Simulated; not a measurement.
# Minibands of GaN/AlN superlattices, part 2 of 7

Aim: gap, minibands and decay constants of GaN/AlN superlattices of several periods. The crystals are GaN zinc blende(001) and AlN zinc blende(001), on a common net of side 3.217 Å (+0.0 % and +3.4 % against typed lattice constants near PBE's). Layer spacings come from each crystal relaxed along the normal on that net, and the joins take bond lengths estimated from both crystals. The stacks are then relaxed. The first steps treat the bulk crystals alone.

PBE DFT, plane waves, PAW files (the session's first sound run).

So far, gap on path (eV): step 3 (the bulk crystal and its band edges, strain 0, crystal GaN …) 1.54.

## Step 4: Relaxing along the normal, strain 0.0341, crystal AlN zinc blende(001)

System of this step: AlN. The structure is tetragonal, space group I-4m2 (No. 119). The conventional cell has a = 3.217 Å, b = 3.217 Å, c = 4.295 Å, α = 90.00°, β = 90.00°, γ = 90.00°. Nearest to Al lie 4 N at 1.93 Å. Nearest to N lie 4 Al at 1.93 Å. Farther neighbours and most contacts between anions are not listed.

The crystal is held to the common net and relaxed along the normal.

The input, input.yaml:

```yaml
crystal:
  lattice:
    - [3.2173358544, 0.0, 0.0]
    - [0.0, 3.2173358544, 0.0]
    - [0.0, 0.0, 4.295]
  atoms:
    - { symbol: Al, position: [0.0, 0.0, 0.0] }
    - { symbol: "N", position: [0.5, 0.0, 0.25] }
    - { symbol: Al, position: [0.5, 0.5, 0.5] }
    - { symbol: "N", position: [0.0, 0.5, 0.75] }
kpoints:
  mp_grid: { grid: [8, 8, 6] }
scf:
  occupations: { method: fixed }
  max_iter: 120
hamiltonian:
  xc: pbe
output: {}
relax:
  f_tol: 0.01
  max_steps: 40
  cell: { fix: [a, b, angles] }
```

Launch:

```
dft run input.yaml --threads 8 --pin off --max-ram 20480MiB --backend cpu --events-out ev --progress --plain --runs-dir out
```

Numbers of over 12 decimals in the logs are rounded to 6 here.

The program printed:

```text
[...]
Crystal: 4 atoms, lattice volume = 44.459 Å³
Basis set: ecut = 420 eV, 855 PW (Γ), exchange–correlation on 48×48×60 points (8 copies of the dense FFT grid, shifted against one another)
Bands: 12, of which v1, the nominal top of the filled ones, is band 8 counted from 1 (7 counted from 0)
Symmetry: 16 space group operations
[...]
k-points: 60 of 384 (time reversal used)
[...]
SCF iter   1: F=—  HF=-1848.342754 eV  |F-HF|=—  |Δ(HF+E_count)|=         —  Δρ=6.87e-4  dr2=9.47e-5  ethr=1.77e-3  ⟨swp⟩=4.9  Hψ=3953  notcnv=0  defer=77
[...]
SCF iter   6: F=-1848.343164 eV  HF=-1848.343164 eV  |F-HF|=6.43e-11  |Δ(HF+E_count)|=   9.26e-9  Δρ=5.88e-7  dr2=5.96e-11  ethr=1.85e-10  ⟨swp⟩=1.9  Hψ=2377  notcnv=0
SCF 1 converged in 6 iterations: F = -1848.343164 eV  dr2 = 5.96e-11
[...]
relax step   1: F+E_penalty+E_count = -1848.34316355 eV  Δ(F+E_penalty+E_count) = +0.000e0 eV  max|allowed force component| = 6.939e-17 eV/Å  Δτ_max = 0.0000 Å  P = -7.476 GPa  Ω = 44.459 Å³  fix = [a, b, alpha, beta, gamma]  reactions: a -9.687, b -9.687 GPa  (6 SCF iters, dr2 threshold 1.00e-7 eV, accepted)
Crystal: 4 atoms, lattice volume = 44.125 Å³
Basis set: ecut = 420 eV, 847 PW (Γ), exchange–correlation on 48×48×60 points (8 copies of the dense FFT grid, shifted against one another)
[...]
SCF iter   4: F=-1848.348773 eV  HF=-1848.348773 eV  |F-HF|=1.18e-7  |Δ(HF+E_count)|=   2.58e-6  Δρ=2.53e-5  dr2=1.54e-7  ethr=2.50e-9  ⟨swp⟩=2.4  Hψ=2556  notcnv=0
SCF 2 converged in 4 iterations: F = -1848.348773 eV  dr2 = 1.54e-7
relax step   2: F+E_penalty+E_count = -1848.34877292 eV  Δ(F+E_penalty+E_count) = -5.609e-3 eV  max|allowed force component| = 1.856e-16 eV/Å  Δτ_max = 0.0000 Å  P = -6.262 GPa  Ω = 44.125 Å³  energy of the carried Pulay correction = +9.955e-4 eV  fix = [a, b, alpha, beta, gamma]  reactions: a -8.705, b -8.705 GPa  (4 SCF iters, dr2 threshold 4.00e-7 eV, accepted)
Crystal: 4 atoms, lattice volume = 43.852 Å³
[...]
SCF iter   4: F=-1848.350767 eV  HF=-1848.350767 eV  |F-HF|=9.13e-8  |Δ(HF+E_count)|=   2.33e-6  Δρ=2.20e-5  dr2=1.18e-7  ethr=2.50e-9  ⟨swp⟩=2.2  Hψ=2537  notcnv=0
SCF 3 converged in 4 iterations: F = -1848.350767 eV  dr2 = 1.18e-7
[...]
relax step   3: F+E_penalty+E_count = -1848.35076725 eV  Δ(F+E_penalty+E_count) = -1.994e-3 eV  max|allowed force component| = 1.769e-16 eV/Å  Δτ_max = 0.0000 Å  P = -5.244 GPa  Ω = 43.852 Å³  energy of the carried Pulay correction = +1.815e-3 eV  fix = [a, b, alpha, beta, gamma]  reactions: a -7.864, b -7.864 GPa  (4 SCF iters, dr2 threshold 4.00e-7 eV, accepted)
[...]
relax step   4: F+E_penalty+E_count = -1848.34920150 eV  Δ(F+E_penalty+E_count) = +1.566e-3 eV  max|allowed force component| = 1.639e-16 eV/Å  Δτ_max = 0.0000 Å  P = -5.307 GPa  Ω = 43.852 Å³  fix = [a, b, alpha, beta, gamma]  reactions: a -7.904, b -7.904 GPa  stress off target by 1.13e-1 GPa on what of the cell is left free  SCF on the basis re-selected at this cell (its energy is not comparable with the rows above)  (5 SCF iters)
[...]
relax step   5: F+E_penalty+E_count = -1848.34927690 eV  Δ(F+E_penalty+E_count) = -7.541e-5 eV  max|allowed force component| = 1.492e-16 eV/Å  Δτ_max = 0.0000 Å  P = -5.223 GPa  Ω = 43.830 Å³  energy of the carried Pulay correction = +6.744e-5 eV  fix = [a, b, alpha, beta, gamma]  reactions: a -7.834, b -7.834 GPa  (4 SCF iters, dr2 threshold 3.20e-8 eV, accepted)
[...]
SCF iter   4: F=-1848.349180 eV  HF=-1848.349180 eV  |F-HF|=5.25e-11  |Δ(HF+E_count)|=  8.36e-10  Δρ=4.49e-7  dr2=2.24e-11  ethr=1.00e-12  ⟨swp⟩=2.7  Hψ=2650  notcnv=0
SCF 6 converged in 4 iterations: F = -1848.349180 eV  dr2 = 2.24e-11
relax step   6: F+E_penalty+E_count = -1848.34917963 eV  Δ(F+E_penalty+E_count) = +9.727e-5 eV  max|allowed force component| = 1.110e-16 eV/Å  Δτ_max = 0.0000 Å  P = -5.224 GPa  Ω = 43.830 Å³  fix = [a, b, alpha, beta, gamma]  reactions: a -7.835, b -7.835 GPa  stress off target by 4.13e-3 GPa on what of the cell is left free  SCF on the basis re-selected at this cell (its energy is not comparable with the rows above)  (4 SCF iters)
[...]
SCF converged after 4 iterations
Free energy (F): -1848.349180 eV
[...]
Internal energy: -1848.349180 eV  (E = F + TS)
E sigma→0 (E₀):  -1848.349180 eV
Fermi energy:    6.645641 eV
[...]
--- Stress (GPa, compression-positive) ---
       -7.834626       0.000000      -0.000000
        0.000000      -7.834626       0.000000
       -0.000000       0.000000      -0.004125
  P = ⅓ Tr σ = -5.2245 GPa (-52.245 kbar)
--- Relaxed structure (4 steps of the walk, 4 accepted, 2 SCFs on fresh bases) ---
[...]
cell:  # Å, volume = 43.8296 Å³
    - [3.2173358544, 0.0, 0]
    - [0.0, 3.2173358544, 0]
    - [0, 0, 4.234234]
  atoms:
    - { symbol: Al, position: [0, 0, 0] }
    - { symbol: N, position: [0.500000, 0, 0.25] }
    - { symbol: Al, position: [0.500000, 0.500000, 0.5] }
    - { symbol: N, position: [0, 0.500000, 0.750000] }
```

Run time: 1.9 s. Hardware: 8 threads of Arm Neoverse V2, shared host; peak memory 0.37 GiB.

Relaxation path:

| step | energy less that of the first step (eV) | largest force component (eV/Å) | pressure (GPa) | volume (Å³) |
| --- | --- | --- | --- | --- |
| 1 | 0.0000 | 0.0000 | -7.48 | 44.46 |
| 2 | -0.0056 | 0.0000 | -6.26 | 44.12 |
| 3 | -0.0076 | 0.0000 | -5.24 | 43.85 |
| 4* | -0.0060 | 0.0000 | -5.31 | 43.85 |
| 5 | -0.0061 | 0.0000 | -5.22 | 43.83 |
| 6* | -0.0060 | 0.0000 | -5.22 | 43.83 |

Relaxation steps marked * repeat the geometry before them on a plane-wave basis chosen anew for their cell, so energy and pressure can jump there.

The run keeps the 16 symmetry operations that it works with, so distortions that break them were not tested.

| conventional cell, symmetrised | before | after | change |
| --- | --- | --- | --- |
| a (Å) | 3.217 | 3.217 | +0.0 % |
| b (Å) | 3.217 | 3.217 | +0.0 % |
| c (Å) | 4.295 | 4.234 | -1.4 % |
| volume (Å³/atom) | 11.11 | 10.96 | -1.4 % |

The relaxed structure:

```xyz
4
Lattice="3.2173 0.0000 0.0000 0.0000 3.2173 0.0000 0.0000 0.0000 4.2342" Properties=species:S:1:pos:R:3 pbc="T T T"
Al    0.0000    0.0000    0.0000
N     1.6087    0.0000    1.0586
Al    1.6087    1.6087    2.1171
N     0.0000    1.6087    3.1757
```

This step gave:

* free energy: -1848.3492 eV
* Fermi energy: 6.646 eV
* pressure: -5.224 GPa

The cell shrank by 1.4 % in volume.

## Step 5: Band edges, strain 0.0341, crystal AlN zinc blende(001)

The band edges of the next crystal.

input.yaml, as its differences from that of step 4:

```diff
@@ -4,3 +4,3 @@
     - [0.0, 3.2173358544, 0.0]
-    - [0.0, 0.0, 4.295]
+    - [0.0, 0.0, 4.2342344535]
   atoms:
@@ -12,2 +12,3 @@
   mp_grid: { grid: [8, 8, 6] }
+  band_path: { path: [VBM, CBM], npoints: 24 }
 scf:
@@ -17,6 +18,7 @@
   xc: pbe
-output: {}
-relax:
-  f_tol: 0.01
-  max_steps: 40
-  cell: { fix: [a, b, angles] }
+output:
+  eigenvalues: true
+checkpoint:
+  write: AlN.run
+  compress: false
+  write_wavefunctions: false
```

The program printed:

```text
[...]
Crystal: 4 atoms, lattice volume = 43.830 Å³
Basis set: ecut = 420 eV, 847 PW (Γ)
Bands: 12, of which v1, the nominal top of the filled ones, is band 8 counted from 1 (7 counted from 0)
Symmetry: 16 space group operations
[...]
k-points: 60 of 384 (time reversal used)
[...]
SCF iter   1: F=—  HF=-1848.348816 eV  |F-HF|=—  |Δ(HF+E_count)|=         —  Δρ=7.27e-4  dr2=1.15e-4  ethr=1.77e-3  ⟨swp⟩=4.8  Hψ=3958  notcnv=0  defer=81
[...]
SCF iter   6: F=-1848.349136 eV  HF=-1848.349136 eV  |F-HF|=1.61e-10  |Δ(HF+E_count)|=   8.48e-9  Δρ=9.41e-7  dr2=1.47e-10  ethr=5.05e-11  ⟨swp⟩=3.4  Hψ=3857  notcnv=0
SCF 1 converged in 6 iterations: F = -1848.349136 eV  dr2 = 1.47e-10
[...]
SCF converged after 6 iterations
Free energy (F): -1848.349136 eV
[...]
Internal energy: -1848.349136 eV  (E = F + TS)
E sigma→0 (E₀):  -1848.349136 eV
Fermi energy:    6.645673 eV
[...]
--- Band table (eV; the first three rows and the last of 60) ---
  k-point 0: bands = [... 4 lower, 4.3831, 6.3883, 6.3883, 6.6457, 9.6085, 10.1947, 14.0354, 18.5068]
  k-point 1: bands = [... 4 lower, 4.4945, 5.9933, 6.2233, 6.2233, 10.0949, 10.9211, 14.2464, 17.9810]
  k-point 2: bands = [... 4 lower, 4.8120, 4.8273, 5.8022, 5.8022, 11.3144, 12.1143, 14.8637, 16.8759]
  k-point 59: bands = [... 4 lower, 3.1545, 3.1545, 3.8489, 3.8489, 12.8873, 12.8873, 17.5258, 17.5258]
```

Elapsed: 1.1 s, on 8 threads; peak memory 0.35 GiB.

This step gave:

```
free energy       : -1848.3491 eV
gap on the k-mesh : 2.963 eV
gap on path       : 2.963 eV, by band count; negative where bands overlap
```

Levels at VBM (eV): -4.48, -2.26, -2.26, -0.26, -0.26, 0.00, 2.96, 3.55, 7.39.

The searched edges give 2.96 eV, as on the mesh.

## Step 6: Relaxing the interfaces, stack GaN 2 / AlN 2, atomic layers of each crystal 2×2

System of this step: GaN (2) / AlN (2). The cell holds 4 atoms: 2 N, 1 Ga and 1 Al. Cell: a = 3.217 Å, b = 3.217 Å, c = 4.391 Å, α = 90.0°, β = 90.0°, γ = 90.0°. Regions: 0: GaN, 2 atoms (1 N and 1 Ga); 1: AlN, 2 atoms (1 N and 1 Al). The structure's axis is c.

The stack is relaxed at a fixed cell, since the spacings at the joins were only estimated. The total length stays as laid.

The input, input.yaml:

```yaml
crystal:
  lattice:
    - [3.2173358544, 0.0, 0.0]
    - [0.0, 3.2173358544, 0.0]
    - [0.0, 0.0, 4.391469781]
  atoms:
    - { symbol: "N", position: [0.5, 0.0, 0.0] }
    - { symbol: Ga, position: [0.5, 0.5, 0.2588486375] }
    - { symbol: "N", position: [0.0, 0.5, 0.510919442] }
    - { symbol: Al, position: [0.0, 0.0, 0.7519682631] }
kpoints:
  mp_grid: { grid: [8, 8, 6] }
scf:
  occupations: { method: fixed }
  max_iter: 120
hamiltonian:
  xc: pbe
output:
  eigenvalues: false
  forces: true
relax:
  f_tol: 0.02
  max_steps: 40
```

The program printed:

```text
settings of this run that can trade accuracy for cost: output.eigenvalues: false. Do not mix this run's numbers with those of runs without the same settings; the input reference describes each key
[...]
Crystal: 4 atoms, lattice volume = 45.457 Å³
Basis set: ecut = 420 eV, 887 PW (Γ), exchange–correlation on 48×48×60 points (8 copies of the dense FFT grid, shifted against one another)
Bands: 17, of which v1, the nominal top of the filled ones, is band 13 counted from 1 (12 counted from 0)
Symmetry: 4 space group operations
[...]
k-points: 100 of 384 (time reversal used)
[...]
SCF iter   1: F=—  HF=-5092.067021 eV  |F-HF|=—  |Δ(HF+E_count)|=         —  Δρ=9.62e-4  dr2=3.65e-4  ethr=1.77e-3  ⟨swp⟩=4.8  Hψ=7239  notcnv=0  defer=142
[...]
SCF iter   6: F=-5092.067618 eV  HF=-5092.067618 eV  |F-HF|=5.95e-8  |Δ(HF+E_count)|=   8.10e-7  Δρ=1.54e-5  dr2=4.47e-8  ethr=6.60e-10  ⟨swp⟩=1.2  Hψ=5120  notcnv=0
SCF 1 converged in 6 iterations: F = -5092.067618 eV  dr2 = 4.47e-8
[...]
relax step   1: F+E_penalty+E_count = -5092.06761836 eV  Δ(F+E_penalty+E_count) = +0.000e0 eV  max|allowed force component| = 6.584e-1 eV/Å  Δτ_max = 0.0000 Å  (6 SCF iters, dr2 threshold 1.00e-5 eV, accepted)
[...]
SCF iter   6: F=-5092.088995 eV  HF=-5092.088995 eV  |F-HF|=6.26e-8  |Δ(HF+E_count)|=   7.90e-7  Δρ=2.38e-5  dr2=1.09e-7  ethr=9.82e-9  ⟨swp⟩=3.1  Hψ=4611  notcnv=0
SCF 2 converged in 6 iterations: F = -5092.088995 eV  dr2 = 1.09e-7
relax step   2: F+E_penalty+E_count = -5092.08899507 eV  Δ(F+E_penalty+E_count) = -2.138e-2 eV  max|allowed force component| = 2.990e-1 eV/Å  Δτ_max = 0.0164 Å  (6 SCF iters, dr2 threshold 2.71e-5 eV, accepted)
SCF iter   1: F=—  HF=-5092.094187 eV  |F-HF|=—  |Δ(HF+E_count)|=         —  Δρ=1.82e-3  dr2=1.93e-3  ethr=7.69e-5  ⟨swp⟩=4.1  Hψ=4993  notcnv=0  defer=100
[...]
SCF iter   5: F=-5092.093611 eV  HF=-5092.093611 eV  |F-HF|=1.00e-7  |Δ(HF+E_count)|=   1.53e-6  Δρ=7.05e-5  dr2=9.24e-7  ethr=2.15e-8  ⟨swp⟩=4.0  Hψ=5563  notcnv=0
SCF 3 converged in 5 iterations: F = -5092.093611 eV  dr2 = 9.24e-7
relax step   3: F+E_penalty+E_count = -5092.09361079 eV  Δ(F+E_penalty+E_count) = -4.616e-3 eV  max|allowed force component| = 6.542e-3 eV/Å  Δτ_max = 0.0137 Å  (5 SCF iters, dr2 threshold 5.59e-6 eV, accepted)
[...]
SCF iter   3: F=-5092.093611 eV  HF=-5092.093611 eV  |F-HF|=6.24e-8  |Δ(HF+E_count)|=   1.55e-7  Δρ=1.62e-5  dr2=9.72e-8  ethr=3.85e-10  ⟨swp⟩=4.0  Hψ=5832  notcnv=0
SCF 4 converged in 3 iterations: F = -5092.093611 eV  dr2 = 9.72e-8
relax step   4: F+E_penalty+E_count = -5092.09361101 eV  Δ(F+E_penalty+E_count) = -2.196e-7 eV  max|allowed force component| = 6.664e-3 eV/Å  Δτ_max = 0.0000 Å  (3 SCF iters, accepted)
SCF converged after 3 iterations
Free energy (F): -5092.093611 eV
[...]
Internal energy: -5092.093611 eV  (E = F + TS)
E sigma→0 (E₀):  -5092.093611 eV
Fermi energy:    7.858847 eV
[...]
--- Forces (eV/Å), atoms counted from 1 ---
  atom   1  N      0.00000000     0.00000000     0.00085831
  atom   2  Ga     0.00000000     0.00000000    -0.00406877
  atom   3  N      0.00000000     0.00000000    -0.00333936
  atom   4  Al     0.00000000     0.00000000     0.00670236
  max |Σ_I F_I| component: 1.53e-4 eV/Å
--- Relaxed structure (4 steps of the walk, 4 accepted, 0 SCFs on fresh bases) ---
  F+E_penalty+E_count = -5092.09361101 eV   max|allowed force component| = 6.664e-3 eV/Å
  atoms:
    - { symbol: N, position: [0.500000, 0.0, -0.00684453] }
    - { symbol: Ga, position: [0.500000, 0.500000, 0.255466] }
    - { symbol: N, position: [0.0, 0.500000, 0.517735] }
    - { symbol: Al, position: [0.0, 0.0, 0.755380] }
[...]
```

Run time: 2.3 s. Hardware: 8 threads; peak memory 0.45 GiB; 16 s of CPU time.

Step by step:

| step | energy less that of the first step (eV) | largest force component (eV/Å) |
| --- | --- | --- |
| 1 | 0.0000 | 0.6584 |
| 2 | -0.0214 | 0.2990 |
| 3 | -0.0260 | 0.0065 |
| 4 | -0.0260 | 0.0067 |

Forces are held to the 4 operations that the run works with; a distortion that breaks them can't arise in this run.

The atoms that moved most (Å):

| atom | dx | dy | dz | length |
| --- | --- | --- | --- | --- |
| N1 | 0.000 | 0.000 | -0.030 | 0.030 |
| N3 | 0.000 | 0.000 | 0.030 | 0.030 |
| Al4 | 0.000 | 0.000 | 0.015 | 0.015 |
| Ga2 | 0.000 | 0.000 | -0.015 | 0.015 |

The relaxed structure:

```xyz
4
Lattice="3.2173 0.0000 0.0000 0.0000 3.2173 0.0000 0.0000 0.0000 4.3915" Properties=species:S:1:pos:R:3 pbc="T T T"
N     1.6087    0.0000   -0.0301
Ga    1.6087    1.6087    1.1219
N     0.0000    1.6087    2.2736
Al    0.0000    0.0000    3.3172
```

Numbers from this step:

```
free energy  : -5092.0936 eV
Fermi energy : 7.859 eV
```

The largest force component on a free atom ends at 0.0067 eV/Å.

## Step 7: Band edges of the superlattice, atomic layers of each crystal 2×2, k-mesh 8×8×6

The band edges of this cell are searched, off the mesh as well. The next step's energy window follows from its gap.

The input, input.yaml:

```yaml
crystal:
  lattice:
    - [3.2173358544, 0.0, 0.0]
    - [0.0, 3.2173358544, 0.0]
    - [0.0, 0.0, 4.391469781]
  atoms:
    - { symbol: "N", position: [0.5, 0.0, -0.0068445339] }
    - { symbol: Ga, position: [0.5, 0.5, 0.2554659223] }
    - { symbol: "N", position: [0.0, 0.5, 0.5177354434] }
    - { symbol: Al, position: [0.0, 0.0, 0.7553795108] }
kpoints:
  mp_grid: { grid: [8, 8, 6] }
  band_path: { path: [VBM, CBM], npoints: 24 }
scf:
  occupations: { method: fixed }
  max_iter: 120
hamiltonian:
  xc: pbe
output:
  eigenvalues: true
  write_potential: true
  write_density: true
  volumetric_format: npy
  elf: true
```

The program printed:

```text
[...]
Crystal: 4 atoms, lattice volume = 45.457 Å³
Basis set: ecut = 420 eV, 887 PW (Γ)
Bands: 17, of which v1, the nominal top of the filled ones, is band 13 counted from 1 (12 counted from 0)
Symmetry: 4 space group operations
[...]
k-points: 100 of 384 (time reversal used)
[...]
SCF iter   1: F=—  HF=-5092.093034 eV  |F-HF|=—  |Δ(HF+E_count)|=         —  Δρ=9.87e-4  dr2=3.12e-4  ethr=1.77e-3  ⟨swp⟩=4.8  Hψ=7258  notcnv=0  defer=135
[...]
SCF iter   6: F=-5092.093600 eV  HF=-5092.093600 eV  |F-HF|=6.39e-9  |Δ(HF+E_count)|=   2.94e-7  Δρ=9.43e-6  dr2=2.50e-8  ethr=3.18e-10  ⟨swp⟩=3.4  Hψ=7824  notcnv=0
SCF 1 converged in 6 iterations: F = -5092.093600 eV  dr2 = 2.50e-8
[...]
SCF converged after 6 iterations
Free energy (F): -5092.093600 eV
[...]
Internal energy: -5092.093600 eV  (E = F + TS)
E sigma→0 (E₀):  -5092.093600 eV
Fermi energy:    7.858745 eV
[...]
--- Band table (eV; the first three rows and the last of 100) ---
  k-point 0: bands = [... 9 lower, 5.5191, 7.7594, 7.8587, 7.8587, 10.4318, 11.3740, 14.9720, 18.8809]
  k-point 1: bands = [... 9 lower, 5.6431, 7.1517, 7.6776, 7.6776, 11.0566, 11.7956, 15.1218, 18.3325]
  k-point 2: bands = [... 9 lower, 5.9839, 6.1192, 7.2252, 7.2258, 12.2253, 12.6981, 15.4451, 17.1775]
  k-point 99: bands = [... 9 lower, 4.1299, 4.7731, 4.8313, 4.8315, 14.1875, 14.1901, 16.3049, 18.4432]
```

Run time: 2.4 s. Hardware: 8 threads; peak memory 0.43 GiB; 16 s of CPU time.

Numbers from this step:

```
gap on the k-mesh : 2.573 eV
gap on path       : 2.573 eV, by band count; negative where bands overlap
```

Levels at VBM (eV): -5.13, -2.34, -2.34, -0.10, 0.00, 0.00, 2.57, 3.52, 7.11.

Electrostatic potential energy in the ca plane at fractional y = 0.000, with atoms of N and Al within 0.2 Å of it. With pseudopotentials it is smooth inside the atoms' cores, unlike the true potential.

Values in eV, 10 rows by 14 columns, each cell a mean:
```
  7  11  12  12  12  12  10   4  -5  -5   2   1  -6  -4
  8  11  12  12  12  12  10   7  -1  -7  -6  -6  -5   1
 -1   6  11  12  12  11  11   9   6   1  -2  -1   1  -1
-36 -19   5  11  11  11  11  10   9   8   8   7  -8 -30
-44 -35  -1  10  11  11  11  11  10  10  10   7 -21 -43
-42 -29   2  10  11  11  11  10  10   9   9   7 -15 -39
-15  -3   9  11  11  11  11   9   8   5   3   4   0 -12
  7  10  12  12  12  11  11   8   2  -5  -7  -6  -3   3
  8  11  12  12  12  12  10   5  -4  -7  -2  -2  -7  -2
  6  10  12  12  12  12  10   4  -6  -3   5   4  -5  -5
```
Columns run along c (4.4 Å; values clipped at the 3rd and 97th percentile), rows up along a (3.2 Å). Atoms in or near the plane, at fractional coordinates: N at (0.99, 0.50), Al at (0.76, 0.00).

Valence density in the ca plane at fractional y = 0.000, with atoms of N and Al within 0.2 Å of it. It is the smooth field of the valence electrons, not physical close to the nuclei.

Ten even steps from '_' (0.0 e/Å³) to '@' (3.5 e/Å³), each cell a mean:
```
____________________________
..________________________..
--..__________________..::--
%%++::________________..==##
@@##::..______________..++@@
@@**::________________..++@@
++--..________________..::==
....____________________....
____________________________
____________________________
```
Columns run along c (4.4 Å), rows up along a (3.2 Å). Atoms in or near the plane, at fractional coordinates: N at (0.99, 0.50), Al at (0.76, 0.00).

ELF in the ca plane at fractional y = 0.000, with atoms of N and Al within 0.2 Å of it. It is the smooth field of the valence electrons, not physical close to the nuclei.

Ten even steps from '0' (0.02) to '9' (0.88), each cell a mean:
```
32000001000014
75310001100378
98630000014899
68852000026998
16862000026884
47862000026996
88741000025999
87410001102699
53100001000046
11000001000001
```
Columns run along c (4.4 Å), rows up along a (3.2 Å). Atoms in or near the plane, at fractional coordinates: N at (0.99, 0.50), Al at (0.76, 0.00).

The searched edges give 2.57 eV, as on the mesh.

(Part 2 of 7 ends here.)

[Logs are printed without paths, hosts, clocks, repeated set-up lines and the standing remarks that a program may print on its own settings, such as how far it seeks lower states.]

[Hosts, paths, dates, database ids (printed as entryN), source tags and the programs' standing remarks are cut or masked in the printed files.]
